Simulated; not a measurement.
# LaH3 (model cell, started as ReO3 type): a soft mode frozen in, part 2 of 3

Aim: this structure of LaH3 (model cell, started as ReO3 type) is to be tested for unstable modes, and one is followed downhill.

DFT PBE, scalar-relativistic, plane waves, PAW.

So far, highest frequency on the path or at a solved wavevector (cm⁻¹): step 2 (response at finite wavevector) 1534. Also lowest frequency on the path (cm⁻¹): step 2 -254.

The structure was built from a prototype and need not be the compound's stable phase.

### 6. Relaxing from the distorted cell

Starting from the lowest point found, all atoms and the cell are let go, so that strain and other modes of the same symmetry can join in.

input.yaml reads:

```yaml
crystal:
  lattice:
    - [4.6307254112, 0.0, 0.0]
    - [0.0, 4.6307254112, 0.0]
    - [0.0, 0.0, 4.6307254112]
  atoms:
    - { symbol: La, position: [0.0, 0.0, 0.0] }
    - { symbol: H, position: [0.5, 0.0691036439, 0.0] }
    - { symbol: H, position: [0.0, 0.5, 0.0] }
    - { symbol: H, position: [0.0, -0.0691036439, 0.5] }
kpoints:
  mp_grid: { grid: [8, 8, 8] }
hamiltonian:
  xc: pbe
scf:
  occupations: { method: fixed }
output:
  forces: true
  stress: true
  eigenvalues: true
relax:
  adjacent_minimum: "off"
  f_tol: 0.002
  max_steps: 120
  cell: { stress_tol: 0.03 }
```

Started as:

```sh
$ dft run input.yaml --threads 4 --pin off --max-ram 7168MiB --backend cpu --events-out ev --progress --plain --runs-dir out
```

Numbers of over 12 decimals in the logs are rounded to 6 here.

Log:

```text
[...]
Crystal: 4 atoms, lattice volume = 99.300 Å³
Basis set: ecut = 420 eV, 1935 PW (Γ), exchange–correlation on 64×64×64 points (8 copies of the dense FFT grid, shifted against one another)
Bands: 11, of which v1, the nominal top of the filled ones, is band 7 counted from 1 (6 counted from 0)
Symmetry: 8 space group operations
[...]
k-points: 75 of 512 (time reversal used)
[...]
SCF iter   1: F=—  HF=-6298.252338 eV  |F-HF|=—  |Δ(HF+E_count)|=         —  Δρ=7.14e-3  dr2=5.69e-2  ethr=1.77e-3  ⟨swp⟩=3.1  Hψ=3940  notcnv=0  defer=9
[...]
SCF iter   7: F=-6298.236287 eV  HF=-6298.236287 eV  |F-HF|=2.15e-7  |Δ(HF+E_count)|=   4.57e-6  Δρ=3.98e-6  dr2=1.97e-8  ethr=7.14e-10  ⟨swp⟩=8.1  Hψ=4958  notcnv=0
SCF 1 converged in 7 iterations: F = -6298.236287 eV  dr2 = 1.97e-8
[...]
relax step   1: F+E_penalty+E_count = -6298.23628735 eV  Δ(F+E_penalty+E_count) = +0.000e0 eV  max|allowed force component| = 1.055e-2 eV/Å  Δτ_max = 0.0000 Å  P = -0.688 GPa  Ω = 99.300 Å³  (7 SCF iters, dr2 threshold 1.00e-7 eV, accepted)
Crystal: 4 atoms, lattice volume = 95.454 Å³
Basis set: ecut = 420 eV, 1863 PW (Γ), exchange–correlation on 64×64×64 points (8 copies of the dense FFT grid, shifted against one another)
[...]
iter 1 solved again at ethr=1.50e-4 eV; its pass at ethr=3.10e-3 eV (dr2=2.10e-2 eV) is discarded
[...]
SCF iter   6: F=-6298.248357 eV  HF=-6298.248356 eV  |F-HF|=6.82e-7  |Δ(HF+E_count)|=   7.21e-6  Δρ=8.42e-6  dr2=1.36e-7  ethr=2.86e-9  ⟨swp⟩=13.7  Hψ=9275  notcnv=0
SCF 2 converged in 6 iterations: F = -6298.248357 eV  dr2 = 1.36e-7
relax step   2: F+E_penalty+E_count = -6298.24835696 eV  Δ(F+E_penalty+E_count) = -1.207e-2 eV  max|allowed force component| = 4.628e-2 eV/Å  Δτ_max = 0.0572 Å  P = +0.119 GPa  Ω = 95.454 Å³  energy of the carried Pulay correction = +1.373e-3 eV  (6 SCF iters, dr2 threshold 4.00e-7 eV, accepted)
Crystal: 4 atoms, lattice volume = 92.939 Å³
Basis set: ecut = 420 eV, 1831 PW (Γ), exchange–correlation on 64×64×64 points (8 copies of the dense FFT grid, shifted against one another)
[...]
SCF iter   7: F=-6298.254426 eV  HF=-6298.254426 eV  |F-HF|=6.36e-8  |Δ(HF+E_count)|=   9.97e-7  Δρ=3.89e-6  dr2=1.91e-8  ethr=9.56e-10  ⟨swp⟩=14.3  Hψ=9469  notcnv=0
SCF 3 converged in 7 iterations: F = -6298.254426 eV  dr2 = 1.91e-8
relax step   3: F+E_penalty+E_count = -6298.25442592 eV  Δ(F+E_penalty+E_count) = -6.069e-3 eV  max|allowed force component| = 4.322e-2 eV/Å  Δτ_max = 0.1982 Å  P = -0.348 GPa  Ω = 92.939 Å³  energy of the carried Pulay correction = +2.301e-3 eV  (7 SCF iters, dr2 threshold 1.34e-7 eV, accepted)
[...]
relax step   4: F+E_penalty+E_count = -6298.25610734 eV  Δ(F+E_penalty+E_count) = -1.681e-3 eV  max|allowed force component| = 1.289e-2 eV/Å  Δτ_max = 0.0742 Å  P = +0.031 GPa  Ω = 93.364 Å³  energy of the carried Pulay correction = +2.143e-3 eV  (6 SCF iters, dr2 threshold 4.00e-7 eV, accepted)
[...]
relax step   5: F+E_penalty+E_count = -6298.25660010 eV  Δ(F+E_penalty+E_count) = -4.928e-4 eV  max|allowed force component| = 1.991e-3 eV/Å  Δτ_max = 0.0252 Å  P = +0.008 GPa  Ω = 92.903 Å³  energy of the carried Pulay correction = +2.315e-3 eV  (6 SCF iters, dr2 threshold 1.04e-8 eV, accepted)
[...]
relax step   6: F+E_penalty+E_count = -6298.25663060 eV  Δ(F+E_penalty+E_count) = -3.050e-5 eV  max|allowed force component| = 1.431e-4 eV/Å  Δτ_max = 0.0041 Å  P = -0.000 GPa  Ω = 92.838 Å³  energy of the carried Pulay correction = +2.339e-3 eV  (7 SCF iters, accepted)
[...]
SCF iter   5: F=-6298.254634 eV  HF=-6298.254634 eV  |F-HF|=7.28e-12  |Δ(HF+E_count)|=  8.09e-11  Δρ=4.80e-8  dr2=3.43e-12  ethr=1.00e-12  ⟨swp⟩=8.4  Hψ=4936  notcnv=0
SCF 7 converged in 5 iterations: F = -6298.254634 eV  dr2 = 3.43e-12
relax step   7: F+E_penalty+E_count = -6298.25463362 eV  Δ(F+E_penalty+E_count) = +1.997e-3 eV  max|allowed force component| = 5.922e-5 eV/Å  Δτ_max = 0.0000 Å  P = -0.016 GPa  Ω = 92.838 Å³  stress off target by 1.80e-2 GPa  SCF on the basis re-selected at this cell (its energy is not comparable with the rows above)  (5 SCF iters)
basis re-selected at this cell: Δ(F+E_penalty+E_count) = +1.997e-3 eV, ΔP = -0.015 GPa vs the last step (what re-selecting the basis moved, of the pressure what is left beyond the Pulay correction that the steps carried, after the strain that the cell walked since its last selection, with what the two solves' SCF thresholds leave and, on support functions, any second-order correction that the steps lacked; it is no m [...]
SCF converged after 5 iterations
Free energy (F): -6298.254634 eV
[...]
Internal energy: -6298.254634 eV  (E = F + TS)
E sigma→0 (E₀):  -6298.254634 eV
Fermi energy:    1.389003 eV
[...]
--- Forces (eV/Å), atoms counted from 1 ---
  atom   1  La     0.00000000     0.00000000    -0.00000000
  atom   2  H      0.00000000    -0.00005922    -0.00000000
  atom   3  H      0.00000000     0.00000000    -0.00000000
  atom   4  H      0.00000000     0.00005922     0.00000000
  max |Σ_I F_I| component: 4.89e-17 eV/Å
--- Stress (GPa, compression-positive) ---
       -0.017991      -0.000000       0.000000
       -0.000000      -0.011501       0.000000
        0.000000       0.000000      -0.017991
  P = ⅓ Tr σ = -0.0158 GPa (-0.158 kbar)
--- Band table (eV; the first three rows and the last of 75) ---
  k-point 0: bands = [... 3 lower, -13.7885, -1.6063, -0.7681, -0.5800, 4.4065, 4.4349, 4.4349, 4.4844]
  k-point 1: bands = [... 3 lower, -13.7857, -1.5085, -0.6812, -0.5170, 4.3996, 4.4328, 4.4423, 4.4789]
  k-point 2: bands = [... 3 lower, -13.7803, -1.3242, -0.5915, -0.1474, 4.3620, 4.4378, 4.4443, 4.4653]
  k-point 74: bands = [... 3 lower, -13.9711, 0.8455, 0.8455, 1.3890, 3.5855, 4.0431, 4.0431, 4.4052]
--- Relaxed structure (6 steps of the walk, 6 accepted, 1 SCFs on fresh bases) ---
  F+E_penalty+E_count = -6298.25463362 eV   max|allowed force component| = 5.922e-5 eV/Å   (the final SCF, on the basis selected at the relaxed cell)
  cell:  # Å, volume = 92.8385 Å³
    - [4.508243, 0, 0]
    - [0, 4.567865, 0.0]
    - [0, 0.0, 4.508243]
  atoms:
    - { symbol: La, position: [0, -7.492232088653572e-19, 0] }
    - { symbol: H, position: [0.5, 0.114572, 0] }
    - { symbol: H, position: [0, 0.5, 0.0] }
    - { symbol: H, position: [0, -0.114572, 0.5] }
```

Elapsed: 16 s, on 4 threads of Arm Neoverse V2, shared host; peak memory 0.48 GiB.

The steps of the relaxation:

```
step  energy less that of the first step (eV)  largest force component (eV/Å)  pressure (GPa)  volume (Å³)
   1                                   0.0000                          0.0105           -0.69        99.30
   2                                  -0.0121                          0.0463            0.12        95.45
   3                                  -0.0181                          0.0432           -0.35        92.94
   4                                  -0.0198                          0.0129            0.03        93.36
   5                                  -0.0203                          0.0020            0.01        92.90
   6                                  -0.0203                          0.0001            0.00        92.84
  7*                                  -0.0183                          0.0001           -0.02        92.84
```

Relaxation steps marked * repeat the geometry before them on a plane-wave basis chosen anew for their cell, so energy and pressure can jump there.

Forces are held to the 8 operations that the run works with; a distortion that breaks them can't arise in this run.

```
conventional cell, symmetrised  before  after  change
                         a (Å)   4.631  4.508  -2.6 %
                         b (Å)   4.631  4.508  -2.6 %
                         c (Å)   4.631  4.568  -1.4 %
              volume (Å³/atom)   24.82  23.21  -6.5 %
```

The atoms that moved most (Å, as changes of fractional coordinates times the final cell):

```
atom     dx      dy     dz  length
  H4  0.000  -0.208  0.000   0.208
  H2  0.000   0.208  0.000   0.208
```

Final coordinates:

```xyz
4
Lattice="4.5082 0.0000 0.0000 0.0000 4.5679 0.0000 0.0000 0.0000 4.5082" Properties=species:S:1:pos:R:3 pbc="T T T"
La    0.0000    0.0000    0.0000
H     2.2541    0.5233    0.0000
H     0.0000    2.2839    0.0000
H     0.0000   -0.5233    2.2541
```

Numbers from this step:

| Property | Result |
| --- | --- |
| pressure | -0.01583 GPa |
| gap on the k-mesh | 1.811 eV |
| volume per atom | 23.21 Å³ |

The distorted start has space group P-4m2; the relaxation ends in P-4m2.

### 7. The new phase in its own primitive cell

The relaxed structure is symmetrised, reduced to its primitive cell and relaxed tightly, as its phonons need.

input.yaml reads:

```yaml
crystal:
  lattice:
    - [4.5082434784, 0.0, 0.0]
    - [0.0, 4.5082434784, 0.0]
    - [0.0, 0.0, 4.5678647177]
  atoms:
    - { symbol: La, position: [0.0, 0.0, 0.0] }
    - { symbol: H, position: [0.0, 0.5, 0.8854279933] }
    - { symbol: H, position: [0.0, 0.0, 0.5] }
    - { symbol: H, position: [0.5, 0.0, 0.1145720067] }
kpoints:
  mp_grid: { grid: [6, 6, 6] }
hamiltonian:
  xc: pbe
scf:
  occupations: { method: fixed }
output:
  forces: true
  stress: true
  eigenvalues: true
relax:
  adjacent_minimum: "off"
  f_tol: 0.001
  max_steps: 60
  cell: { stress_tol: 0.01 }
```

Log:

```text
[...]
Crystal: 4 atoms, lattice volume = 92.838 Å³
Basis set: ecut = 420 eV, 1831 PW (Γ), exchange–correlation on 64×64×64 points (8 copies of the dense FFT grid, shifted against one another)
Bands: 11, of which v1, the nominal top of the filled ones, is band 7 counted from 1 (6 counted from 0)
Symmetry: 8 space group operations
[...]
k-points: 40 of 216 (time reversal used)
[...]
--- Relaxed structure (3 steps of the walk, 3 accepted, 1 SCFs on fresh bases) ---
[...]
cell:  # Å, volume = 92.7404 Å³
    - [4.506143, 0.0, 0]
    - [0.0, 4.506143, 0.0]
    - [0, 0.0, 4.567293]
  atoms:
    - { symbol: La, position: [0, 0.0, 0] }
    - { symbol: H, position: [0, 0.500000, 0.884965] }
    - { symbol: H, position: [0, 0.0, 0.5] }
    - { symbol: H, position: [0.500000, 0.0, 0.115035] }
[key lines of the parts left out:]
SCF converged after 5 iterations
Free energy (F): -6298.254572 eV
Fermi energy:    1.398292 eV
P = ⅓ Tr σ = -0.0013 GPa (-0.013 kbar)
```

The job ended after 4.3 s (4 threads; peak memory 0.43 GiB; 16 s of CPU time).

Little changed from the start: no atom moved by 0.005 Å and no cell edge by 0.1 %.

This step gave:

- pressure: -0.001327 GPa
- gap on the k-mesh: 1.806 eV
- volume per atom: 23.19 Å³
- direct gap on mesh: 2.192 eV

The largest force component left is 0.11 meV/Å and the pressure is -0.001 GPa, within the tolerances set. The cell now holds 23.19 Å³/atom.

(Part 2 of 3 ends here.)

[Logs are printed without paths, hosts, clocks, repeated set-up lines and the standing remarks that a program may print on its own settings, such as how far it seeks lower states.]

[Hosts, paths, dates, database ids (printed as entryN), source tags and the programs' standing remarks are cut or masked in the printed files.]
